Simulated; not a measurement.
# Thickness series of a NbC/AlN/NbC junction, part 6 of 6

Aim: the conductance of NbC/AlN/NbC junctions as the barrier thickens. Both electrodes are NbC rock salt(111); the barrier is AlN wurtzite(0001) (whole bilayers). In the first transport cell, after relaxation, the nearest pair of electrode and barrier is C–N at 3.19 Å, at a slant, too long for a bond, at the lower face and C–Al at 2.06 Å, along the normal, at the upper one. A gap without bonds adds to the barrier. All share a net of side 3.182 Å, which strains the lower electrode by +0.0 % and the barrier by +1.7 %, against typed lattice constants near PBE's. The first steps treat the bulk electrodes alone.

PBE DFT, plane waves, PAW files (the session's first sound run).

So far, transmission at the Fermi level (a spin, zone mean): step 4 (the open system: T(E)) 0.0182; step 5 (conductance, atomic planes in the barrier 4, gap between the electrodes 7.47 Å) 0.306; step 6 (conductance on a fine mesh, 38 atoms) 0.0172; step 7 (conductance on a fine mesh, atomic planes in the barrier 12, gap between the …) 0.00218.

## 11. A check of the settings, 34 atoms

This step: PBE DFT, plane waves, PAW files; ballistic transmission by layer matching between semi-infinite leads; changed: output.transmission.leads = null.

System of this step: NbC/AlN/NbC. The cell holds 34 atoms: 16 C, 14 Nb, 2 N and 2 Al. Cell: a = 3.182 Å, b = 3.182 Å, c = 57.045 Å, α = 90.0°, β = 90.0°, γ = 120.0°. Regions: left electrode, 15 atoms (8 C and 7 Nb); barrier, 4 atoms (2 N and 2 Al); right electrode, 15 atoms (8 C and 7 Nb). Vacuum lies along c.

This run repeats an earlier one, its twin (the conductance run, 4 atomic planes between the electrodes), with one setting changed (output.transmission.leads; files written aside). It is meant to test whether the program finds a usable lead, or takes the one named. Where the input is shown as a difference, that is against the step before, not the twin.

input.yaml

```yaml
crystal:
  lattice:
    - [3.182, 0.0, 0.0]
    - [-1.591, 2.7556928348, 0.0]
    - [0.0, 0.0, 57.0446179697]
  atoms:
    - { symbol: C, position: [0.66666667, 0.33333333, 0.1227109629] }
    - { symbol: Nb, position: [0.0, 0.0, 0.1453526392] }
    - { symbol: C, position: [0.33333333, 0.66666667, 0.1679943154] }
    - { symbol: Nb, position: [0.66666667, 0.33333333, 0.1906359916] }
    - { symbol: C, position: [0.0, 0.0, 0.2132776679] }
    - { symbol: Nb, position: [0.33333333, 0.66666667, 0.2359193441] }
    - { symbol: C, position: [0.66666667, 0.33333333, 0.2585610204] }
    - { symbol: Nb, position: [0.0, 0.0, 0.2812026966] }
    - { symbol: C, position: [0.33333333, 0.66666667, 0.3038443729] }
    - { symbol: Nb, position: [0.66666667, 0.33333333, 0.3264860491] }
    - { symbol: C, position: [0.0, 0.0, 0.3491277254] }
    - { symbol: Nb, position: [0.33333333, 0.66666667, 0.3717694016] }
    - { symbol: C, position: [0.66666667, 0.33333333, 0.3944110778] }
    - { symbol: Nb, position: [0.0, 0.0, 0.4170527541] }
    - { symbol: C, position: [0.33333333, 0.66666667, 0.4342693522] }
    - { symbol: "N", position: [0.66666667, 0.33333333, 0.4798869319] }
    - { symbol: Al, position: [0.0, 0.0, 0.4844834746] }
    - { symbol: "N", position: [0.0, 0.0, 0.5196557296] }
    - { symbol: Al, position: [0.66666667, 0.33333333, 0.5291010233] }
    - { symbol: C, position: [0.66666667, 0.33333333, 0.5652830329] }
    - { symbol: Nb, position: [0.0, 0.0, 0.5829472459] }
    - { symbol: C, position: [0.33333333, 0.66666667, 0.6055889222] }
    - { symbol: Nb, position: [0.66666667, 0.33333333, 0.6282305984] }
    - { symbol: C, position: [0.0, 0.0, 0.6508722746] }
    - { symbol: Nb, position: [0.33333333, 0.66666667, 0.6735139509] }
    - { symbol: C, position: [0.66666667, 0.33333333, 0.6961556271] }
    - { symbol: Nb, position: [0.0, 0.0, 0.7187973034] }
    - { symbol: C, position: [0.33333333, 0.66666667, 0.7414389796] }
    - { symbol: Nb, position: [0.66666667, 0.33333333, 0.7640806559] }
    - { symbol: C, position: [0.0, 0.0, 0.7867223321] }
    - { symbol: Nb, position: [0.33333333, 0.66666667, 0.8093640084] }
    - { symbol: C, position: [0.66666667, 0.33333333, 0.8320056846] }
    - { symbol: Nb, position: [0.0, 0.0, 0.8546473608] }
    - { symbol: C, position: [0.33333333, 0.66666667, 0.8772890371] }
kpoints:
  mp_grid: { grid: [12, 12, 1] }
scf:
  occupations: { method: fermi_dirac, width: 0.1 }
  max_iter: 150
hamiltonian:
  xc: pbe
output:
  transmission: { kmesh: [30, 30], e_range: [-0.26, 0.27], de: 0.0375 }
```

On the command line:

```
$ dft run input.yaml --threads 4 --pin off --max-ram 10240MiB --backend cpu --events-out ev --progress --plain --runs-dir out
```

Numbers of over 12 decimals in the logs are rounded to 6 here.

Log:

```text
[...]
Crystal: 34 atoms, lattice volume = 500.202 Å³
Basis set: ecut = 420 eV, 9863 PW (Γ)
Bands: 165, of which v1, the nominal top of the filled ones, is band 131 counted from 1 (130 counted from 0)
Symmetry: 6 space group operations
[...]
k-points: 19 of 144 (time reversal used)
[...]
SCF iter   1: F=—  HF=-69598.175809 eV  |F-HF|=—  |Δ(HF+E_count)|=         —  Δρ=1.74e-2  dr2=1.58e2  ethr=1.77e-3  ⟨swp⟩=7.5  Hψ=15026  notcnv=0  defer=4
[...]
SCF iter  12: F=-69597.304321 eV  HF=-69597.304322 eV  |F-HF|=5.29e-8  |Δ(HF+E_count)|=   7.36e-8  Δρ=2.94e-6  dr2=9.04e-8  ethr=3.82e-11  ⟨swp⟩=8.2  Hψ=11747  notcnv=0
SCF 1 converged in 12 iterations: F = -69597.304321 eV  dr2 = 9.04e-8
[...]
transmission: 1141 of 11375 steps passed
transmission: 2278 of 11375 steps passed
[...]
transmission: 11375 of 11375 steps passed
SCF converged after 12 iterations
Free energy (F): -69597.304321 eV
[...]
Internal energy: -69596.789372 eV  (E = F + TS)
E sigma→0 (E₀):  -69597.046847 eV
Entropy (-TS):   -0.514949 eV (-15.146 meV/atom)
Fermi energy:    10.793464 eV
[...]
--- Band table (eV; the first three rows and the last of 19) ---
  k-point 0: bands = [... 127 lower, 10.3020, 10.3416, 10.3416, 10.7427, 10.7852, 10.7852, 10.8400, 10.8400, ... 30 higher]
  k-point 1: bands = [... 127 lower, 10.3229, 10.3584, 10.4705, 10.6324, 10.7222, 10.9905, 11.0338, 11.0415, ... 30 higher]
  k-point 2: bands = [... 127 lower, 10.0937, 10.1971, 10.4007, 10.4134, 10.6975, 10.7522, 10.8646, 10.9595, ... 30 higher]
  k-point 18: bands = [... 127 lower, 10.6413, 11.6251, 11.6284, 11.6321, 11.6343, 11.6454, 11.6457, 12.0087, ... 30 higher]
--- Transmission ---
  basis      : 85 plane waves across, 86 finite elements along
  points     : 91, standing for a mesh of 30 x 30
[...]
filled         : 5.6 meV over the level at which it is neutral
    channels       : 1.273333e0 a spin
[...]
slowest decay  : 0.1748 /Å at (0.3333, 0.3000)
[...]
filled         : 1.1 meV under the level at which it is neutral
    channels       : 1.286667e0 a spin
[...]
slowest decay  : 0.1774 /Å at (0.3333, 0.3000)
  junction   : crystal 0 to crystal 1, 15.93 to 40.89 Å
    transmission   : 3.062606e-1 a spin
[...]
resistance     : 2.7430e-3 Ω µm² beyond half of each lead's own
  junction   : crystal 0 to crystal 0, 15.93 to 70.39 Å
    transmission   : 4.999517e-15 a spin
[...]
resistance     : 1.6716e11 Ω µm² beyond half of each lead's own
  junction   : crystal 1 to crystal 0, 43.47 to 70.39 Å
    transmission   : 7.122977e-15 a spin
[...]
resistance     : 1.5245e11 Ω µm² beyond half of each lead's own
  junction   : crystal 1 to crystal 1, 43.47 to 97.93 Å
    transmission   : 7.801093e-15 a spin
[...]
resistance     : 1.2920e11 Ω µm² beyond half of each lead's own
```

Wall time 8.1 min (4 threads of Arm Neoverse V1, shared host); peak memory 2.5 GiB.

This number moved little. The conductance is 2.7e14 S/m² against 2.7e14 S/m² in the twin: no change within 1 %, at 2.5 times the CPU time.

The two runs compared:

| quantity | this run | sound run | difference |
| --- | --- | --- | --- |
| junction conductance (S/m²) | 2.749e14 | 2.750e14 | -2.0e10 |
| resistance-area product beyond the leads (Ω um²) | 0.002743 | 0.0027423 | 7.0e-7 |

## 12. Outcome

```json
{
  "1/G at 7.47 Å gap": "0.00364 Ω um²",
  "1/G at 17.2 Å gap": "0.473 Ω um²",
  "decay constant β": "0.5 Å⁻¹"
}
```

In words: A fit of ln G against d gives β = 0.5 Å⁻¹, and step by step the slopes are 0.57 and 0.43 Å⁻¹. They differ by more than a fifth, so the fit is an average; how much of this is a real bend and how much error of the runs wasn't traced. At the Fermi level the layers of the barrier in the wide-window run (8 planes) hold from 0.014 to 1.1 states an eV and atom. The program's largest error estimate on these conductances is 144 %, from the leads' potential steps, in the run that gave 2.1e12 S/m², so that value may be off by a large factor, and what is derived from it shares the doubt. In 3 of these 3 runs a lead's potential steps by more than 25 meV, which the program flags as too much. No spin-orbit coupling, phonons, disorder or image charges enter; the interfaces are ordered, one cell wide and lattice-matched by strain. Semilocal gaps are too small, which can bring a band edge of the barrier nearer to the Fermi level than it is.

[Logs are printed without paths, hosts, clocks, repeated set-up lines and the standing remarks that a program may print on its own settings, such as how far it seeks lower states.]

[Hosts, paths, dates, database ids (printed as entryN), source tags and the programs' standing remarks are cut or masked in the printed files.]
